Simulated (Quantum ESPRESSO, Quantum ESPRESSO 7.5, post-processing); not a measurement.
## Au(100), 5 layers: parallel layout and speed

Which layout of ranks, pools and threads suits Au(100), 5 layers? The physics should not care; the clock does.

Main program and level: Quantum ESPRESSO 7.5; plane-wave DFT, PBE, GBRV ultrasoft pseudopotentials.

Most raw output is cut from this account.

## Step 1: Set-up

The cell holds 5 atoms: 5 Au. Its edges and angles: a = 2.885 Å, b = 2.885 Å, c = 24.160 Å, α = 90.0°, β = 90.0°, γ = 90.0°. It derives from Au. Vacuum lies along c.

## Step 2: SCF with pw.x: 4 ranks, 4 pools, 1 thread a rank

The first run is the reference of the series.

c0.in

```
&control
  prefix = 'c0'
  outdir = './out'
  pseudo_dir = './pseudo'
  calculation = 'scf'
  tprnfor = .true.
/
&system
  ibrav = 0
  nat = 5
  ntyp = 1
  ecutwfc = 40
  ecutrho = 200
  occupations = 'smearing'
  smearing = 'mv'
  degauss = 0.02
  assume_isolated = 'esm'
  esm_bc = 'bc1'
/
&electrons
  conv_thr = 1e-07
  mixing_beta = 0.4
  electron_maxstep = 120
  mixing_mode = 'local-TF'
/
ATOMIC_SPECIES
  Au  196.9666  au_pbe_v1.uspp.F.UPF
CELL_PARAMETERS angstrom
  2.88499566724111 0.00000000000000 0.00000000000000
  0.00000000000000 2.88499566724111 0.00000000000000
  0.00000000000000 0.00000000000000 24.16000000000000
ATOMIC_POSITIONS crystal
  Au  0.000000000000 0.000000000000 -0.168874172185
  Au  0.500000000000 0.500000000000 -0.084437086093
  Au  0.000000000000 0.000000000000 0.000000000000
  Au  0.500000000000 0.500000000000 0.084437086093
  Au  0.000000000000 0.000000000000 0.168874172185
K_POINTS automatic
  8 8 1 0 0 0
```

Started as:

```
> OMP_NUM_THREADS=1 mpirun -n 4 pw.x -nk 4 -in c0.in > c0.out
```

Elapsed: 79 s, on 4 MPI ranks of Intel Xeon Platinum 8259CL at 2.50GHz (Skylake/Cascade Lake), shared host; peak memory 0.75 GiB.

Numbers from this step:

```
free energy                                                    : -7821.5128 eV
Fermi energy                                                   : -5.042 eV
vacuum line at the lower end of the cell, over the Fermi level : 5.042 eV
vacuum line at the upper end of the cell, over the Fermi level : 5.042 eV
```

The potential energy, planar mean oscillates, so the rows of the table below give means over windows of 1.01 Å about each position, cut where the curve ends. Its maxima inside the range that stand out by 2 % of the span (Å: eV): -4.1: -1.00, -3.1: -1.33, -2.0: -1.45, -1.0: -1.50, 0.0: -1.40, 1.0: -1.50, 2.0: -1.45, 3.1: -1.33, 4.1: -1.00. Its minima: -4.5: -1.61, -3.6: -2.02, -2.6: -2.37, -1.6: -2.39, -0.5: -2.37, 0.5: -2.37, 1.6: -2.39, 2.6: -2.37, 3.6: -2.02, 4.5: -1.61.

Electrostatic potential energy of an electron; zero at the Fermi level. Table of potential energy, planar mean by z; means over each step:

z (Å), potential energy, planar mean (eV) and a bar from the least value:
```
   -11.57       5.04 ##############################
   -10.56       5.04 ##############################
    -9.55       5.04 ##############################
    -8.54       5.04 ##############################
    -7.54       5.04 ##############################
    -6.53       4.95 ##############################
    -5.52       3.61 ########################
    -4.51      -0.94 ####
    -3.50      -1.61 #
    -2.49      -1.90 
    -1.48      -1.93 
    -0.47      -1.91 
     0.54      -1.92 
     1.55      -1.93 
     2.56      -1.89 
     3.57      -1.58 ##
     4.58      -0.74 #####
     5.59       3.88 #########################
     6.60       4.97 ##############################
     7.61       5.04 ##############################
     8.62       5.04 ##############################
     9.63       5.04 ##############################
    10.64       5.04 ##############################
    11.65       5.04 ##############################
```

The program's own clock; routines nest. Time by routine:

| routine | wall time (s) | calls |
| --- | --- | --- |
| PWSCF | 78.49 | 1 |
| electrons | 74.68 | 1 |
| c_bands | 52.06 | 24 |
| cegterg | 44.69 | 96 |
| h_psi | 34.18 | 657 |
| vloc_psi | 28.19 | 657 |
| fftw | 27.49 | 28350 |
| sum_band | 9.31 | 24 |
| mix_rho | 7.86 | 24 |
| ffts | 4.11 | 2716 |
| newd | 3.97 | 24 |
| calbec | 3.96 | 769 |
| h_psi:calbec | 3.15 | 657 |
| init_run | 3.12 | 1 |

The vacuum levels are read from the outermost 0.7 Å of the cell on either side.

The run needed 23 iterations to bring the estimated error under 1e-07 Ry; the largest force on any atom, held or free, is 0.36 eV/Å.

Inside the slab this potential holds the local part of the pseudopotentials, which can be repulsive at the nuclei; only its value in the vacuum has a meaning of its own.

## Step 3: Ground state: 4 ranks, 2 pools, 1 thread a rank

c1.in, as its differences from the input of step 2:

```diff
@@ -1,3 +1,3 @@
 &control
-  prefix = 'c0'
+  prefix = 'c1'
   outdir = './out'
```

Started as:

```
> OMP_NUM_THREADS=1 mpirun -n 4 pw.x -nk 2 -in c1.in > c1.out
```

It took 94 s on 4 MPI ranks; peak memory 0.69 GiB.

Read from the output:

- Fermi energy: -5.043 eV
- vacuum line at the upper end of the cell, over the Fermi level: 5.043 eV

The program's own clock; routines nest. Time by routine:

| routine | wall time (s) | calls |
| --- | --- | --- |
| PWSCF | 93.2 | 1 |
| electrons | 90.84 | 1 |
| c_bands | 64.83 | 34 |
| cegterg | 57.99 | 272 |
| h_psi | 43.94 | 1542 |
| fftw | 37.71 | 71156 |
| vloc_psi | 36.49 | 1542 |
| sum_band | 13.69 | 34 |
| mix_rho | 6.02 | 34 |
| newd | 5.3 | 34 |
| calbec | 5.16 | 1846 |
| h_psi:calbec | 4.01 | 1542 |
| ffts | 3.38 | 3918 |
| add_vuspsi | 3.21 | 1542 |

Counted from each run's own zero (the Fermi level), the vacuum level differs from the first run's by +0 meV.

## Step 4: Ground state: 4 ranks, 1 pool, 1 thread a rank

c2.in, as its differences from the input of step 3:

```diff
@@ -1,3 +1,3 @@
 &control
-  prefix = 'c1'
+  prefix = 'c2'
   outdir = './out'
```

Started as:

```
> OMP_NUM_THREADS=1 mpirun -n 4 pw.x -nk 1 -in c2.in > c2.out
```

The job ended after 58 s (4 MPI ranks; peak memory 0.64 GiB; 3.8 min of CPU time).

This step gave:

| Quantity | Value |
| --- | --- |
| vacuum line at the lower end of the cell, over the Fermi level | 5.043 eV |

The program's own clock; routines nest. Time by routine:

| routine | wall time (s) | calls |
| --- | --- | --- |
| PWSCF | 57.23 | 1 |
| electrons | 54.83 | 1 |
| c_bands | 42.68 | 19 |
| cegterg | 40.37 | 285 |
| h_psi | 29 | 2121 |
| fftw | 24.84 | 88324 |
| vloc_psi | 23.99 | 2121 |
| sum_band | 7.38 | 19 |
| calbec | 3.45 | 2466 |
| cdiaghg | 3.2 | 2091 |
| newd | 2.99 | 19 |
| h_psi:calbec | 2.78 | 2121 |
| add_vuspsi | 2.08 | 2121 |
| s_psi | 1.99 | 2121 |

Counted from each run's own zero (the Fermi level), the vacuum level differs from the first run's by +1 meV.

## Step 5: Ground state: 2 ranks, 2 pools, 2 threads a rank

c3.in, as its differences from the input of step 4:

```diff
@@ -1,3 +1,3 @@
 &control
-  prefix = 'c2'
+  prefix = 'c3'
   outdir = './out'
```

Started as:

```
> OMP_NUM_THREADS=2 mpirun -n 2 pw.x -nk 2 -in c3.in > c3.out
```

It took 3.6 min on 2 MPI ranks; peak memory 0.59 GiB.

Numbers from this step:

| Item | Value |
| --- | --- |
| Fermi energy | -5.042 eV |
| vacuum line at the lower end of the cell, over the Fermi level | 5.042 eV |
| vacuum line at the upper end of the cell, over the Fermi level | 5.042 eV |

The program's own clock; routines nest. Time by routine:

| routine | wall time (s) | calls |
| --- | --- | --- |
| PWSCF | 218.3 | 1 |
| electrons | 211.3 | 1 |
| c_bands | 174.2 | 22 |
| cegterg | 162.5 | 177 |
| fftw | 150.7 | 55660 |
| h_psi | 150.4 | 1315 |
| vloc_psi | 143.5 | 1315 |
| sum_band | 25.07 | 22 |
| newd | 6.59 | 22 |
| init_run | 5.94 | 1 |
| mix_rho | 4.48 | 22 |
| calbec | 4.36 | 1523 |
| h_psi:calbec | 3.51 | 1315 |
| wfcinit | 3.29 | 1 |

Counted from each run's own zero (the Fermi level), the vacuum level differs from the first run's by +0 meV.

## Step 6: Ground state: 2 ranks, 1 pool, 2 threads a rank

c4.in, as its differences from the input of step 5:

```diff
@@ -1,3 +1,3 @@
 &control
-  prefix = 'c3'
+  prefix = 'c4'
   outdir = './out'
```

Started as:

```
> OMP_NUM_THREADS=2 mpirun -n 2 pw.x -nk 1 -in c4.in > c4.out
```

Elapsed: 94 s, on 2 MPI ranks; peak memory 0.55 GiB.

Read from the output:

| Item | Value |
| --- | --- |
| Fermi energy | -5.043 eV |
| vacuum line at the lower end of the cell, over the Fermi level | 5.043 eV |
| vacuum line at the upper end of the cell, over the Fermi level | 5.043 eV |

The program's own clock; routines nest. Time by routine:

| routine | wall time (s) | calls |
| --- | --- | --- |
| PWSCF | 93.55 | 1 |
| electrons | 90.18 | 1 |
| c_bands | 68.81 | 20 |
| cegterg | 64.02 | 300 |
| h_psi | 49.96 | 2239 |
| vloc_psi | 43.88 | 2239 |
| fftw | 41.34 | 94544 |
| sum_band | 12.46 | 20 |
| newd | 5.92 | 20 |
| calbec | 3.97 | 2599 |
| cdiaghg | 3.5 | 2209 |
| h_psi:calbec | 3.2 | 2239 |
| mix_rho | 2.67 | 20 |
| add_vuspsi | 2.67 | 2239 |

Counted from each run's own zero (the Fermi level), the vacuum level differs from the first run's by +1 meV.

## Step 7: SCF with pw.x: 1 rank, 1 pool, 4 threads a rank

c5.in, as its differences from the input of step 6:

```diff
@@ -1,3 +1,3 @@
 &control
-  prefix = 'c4'
+  prefix = 'c5'
   outdir = './out'
```

Started as:

```
> OMP_NUM_THREADS=4 pw.x -nk 1 -in c5.in > c5.out
```

It took 6.2 min on 1 MPI rank; peak memory 0.49 GiB.

This step gave:

- Fermi energy: -5.042 eV
- vacuum line at the lower end of the cell, over the Fermi level: 5.042 eV
- vacuum line at the upper end of the cell, over the Fermi level: 5.042 eV

The program's own clock; routines nest. Time by routine:

| routine | wall time (s) | calls |
| --- | --- | --- |
| PWSCF | 373.2 | 1 |
| electrons | 362.2 | 1 |
| c_bands | 300.5 | 20 |
| cegterg | 290.8 | 301 |
| fftw | 289.9 | 91908 |
| h_psi | 279.7 | 2134 |
| vloc_psi | 273.3 | 2134 |
| sum_band | 46.85 | 20 |
| newd | 11.46 | 20 |
| init_run | 9.53 | 1 |
| wfcinit | 6.17 | 1 |
| calbec | 4.09 | 2494 |
| cdiaghg | 3.28 | 2104 |
| h_psi:calbec | 3.23 | 2134 |

Counted from each run's own zero (the Fermi level), the vacuum level differs from the first run's by +0 meV.

## Step 8: Self-consistent run: 2 ranks, 2 pools, 1 thread a rank

c6.in, as its differences from the input of step 7:

```diff
@@ -1,3 +1,3 @@
 &control
-  prefix = 'c5'
+  prefix = 'c6'
   outdir = './out'
```

Started as:

```
> OMP_NUM_THREADS=1 mpirun -n 2 pw.x -nk 2 -in c6.in > c6.out
```

Run time: 2.1 min. Hardware: 2 MPI ranks; peak memory 0.59 GiB.

Read from the output:

| Item | Value |
| --- | --- |
| Fermi energy | -5.043 eV |
| vacuum line at the lower end of the cell, over the Fermi level | 5.043 eV |
| vacuum line at the upper end of the cell, over the Fermi level | 5.043 eV |

The program's own clock; routines nest. Time by routine:

| routine | wall time (s) | calls |
| --- | --- | --- |
| PWSCF | 127.8 | 1 |
| electrons | 122.9 | 1 |
| c_bands | 90.72 | 22 |
| cegterg | 81.71 | 177 |
| h_psi | 60.94 | 1273 |
| vloc_psi | 49.54 | 1273 |
| fftw | 48.2 | 54300 |
| sum_band | 16.97 | 22 |
| calbec | 7.5 | 1481 |
| mix_rho | 7.24 | 22 |
| newd | 6.86 | 22 |
| h_psi:calbec | 6.01 | 1273 |
| add_vuspsi | 5.04 | 1273 |
| s_psi | 4.89 | 1273 |

Counted from each run's own zero (the Fermi level), the vacuum level differs from the first run's by +1 meV.

## Step 9: SCF with pw.x: 1 rank, 1 pool, 1 thread a rank

c7.in, as its differences from the input of step 8:

```diff
@@ -1,3 +1,3 @@
 &control
-  prefix = 'c6'
+  prefix = 'c7'
   outdir = './out'
```

Started as:

```
> OMP_NUM_THREADS=1 pw.x -nk 1 -in c7.in > c7.out
```

Run time: 3.7 min. Hardware: 1 MPI rank; peak memory 0.49 GiB.

This step gave:

```
Fermi energy                                                   : -5.042 eV
vacuum line at the lower end of the cell, over the Fermi level : 5.042 eV
vacuum line at the upper end of the cell, over the Fermi level : 5.042 eV
```

The program's own clock; routines nest. Time by routine:

| routine | wall time (s) | calls |
| --- | --- | --- |
| PWSCF | 222.1 | 1 |
| electrons | 215.2 | 1 |
| c_bands | 165 | 21 |
| cegterg | 154.6 | 316 |
| h_psi | 114.9 | 2309 |
| vloc_psi | 93.66 | 2309 |
| fftw | 89.66 | 102640 |
| sum_band | 29.91 | 21 |
| calbec | 13.9 | 2684 |
| newd | 12.97 | 21 |
| h_psi:calbec | 11.23 | 2309 |
| add_vuspsi | 9.37 | 2309 |
| s_psi | 9.1 | 2309 |
| mix_rho | 6.63 | 21 |

Counted from each run's own zero (the Fermi level), the vacuum level differs from the first run's by -0 meV.

## Step 10: The series side by side

All levels:

| level | vacuum level over the Fermi level (eV) | its change from the first (meV) | energy from the first (meV an atom) | SCF iterations | wall time (s) | peak memory (GiB) | CPU time (s) |
| --- | --- | --- | --- | --- | --- | --- | --- |
| 4 ranks, 4 pools, 1 thread a rank | 5.042 | 0 | 0 | 23 | 79.16 | 0.75 | 315.8 |
| 4 ranks, 2 pools, 1 thread a rank | 5.043 | 0.2 | -1.63e-4 | 33 | 93.86 | 0.69 | 374.6 |
| 4 ranks, 1 pool, 1 thread a rank | 5.043 | 0.8 | -5.44e-5 | 18 | 57.89 | 0.64 | 230.8 |
| 2 ranks, 2 pools, 2 threads a rank | 5.042 | 0.1 | -1.36e-4 | 21 | 218.9 | 0.59 | 509.1 |
| 2 ranks, 1 pool, 2 threads a rank | 5.043 | 0.6 | -1.36e-4 | 19 | 94.19 | 0.55 | 266.3 |
| 1 rank, 1 pool, 4 threads a rank | 5.042 | 0 | 1.36e-4 | 19 | 373.8 | 0.49 | 683.4 |
| 2 ranks, 2 pools, 1 thread a rank | 5.043 | 0.9 | -1.09e-4 | 21 | 128.4 | 0.59 | 256.5 |
| 1 rank, 1 pool, 1 thread a rank | 5.042 | -0.1 | -1.63e-4 | 20 | 222.6 | 0.49 | 222.4 |

## Step 11: By hand

Efficiency = (t₁ n₁)/(t₂ n₂) an iteration = (222.6/20 × 1) / (93.9/33 × 4) = 0.98.

## Step 12: Summary of results

```json
{"fastest": "4 ranks, 1 pool, 1 thread a rank: 58 s, 18 iterations", "slowest that converged": "1 rank, 1 pool, 4 threads a rank: 6.2 min, 19 iterations", "largest change of the vacuum level": "1 meV"}
```

In words: The fastest choice is 4 ranks, 1 pool, 1 thread a rank: 58 s, 18 iterations. From 1 to 4 cores the time an iteration falls from 11 to 2.8 s, a parallel efficiency of 98 % by this measure and of 59 % in wall time; iterations differ in number and cost. On all 4 cores the layouts span 2.8 s (4 ranks, 2 pools, 1 thread a rank) to 20 s an iteration (1 rank, 1 pool, 4 threads a rank), and 0.49 to 0.75 GiB. Some layouts with several threads a rank ran hardly faster than one core, or slower; the cause (binding, or neighbours on the host) was not examined. The vacuum level agrees within 2 meV over all layouts, so the choice is one of cost and memory. Iteration counts run from 18 to 33 with the layout alone. The times come from a shared host and are rough. Peak memory is sampled during the run and can miss the peak. The geometry is as built, not relaxed.

[Logs are printed without paths, hosts, clocks, repeated set-up lines and the standing remarks that a program may print on its own settings, such as how far it seeks lower states.]

[Hosts, paths, dates, database ids (printed as entryN), source tags and the programs' standing remarks are cut or masked in the printed files.]

[Maps of the electrostatic potential energy from the unnamed code leave out the sawtooth potential of an applied field or a dipole correction, so their vacuum need not be flat; planar profiles and work functions include it.]
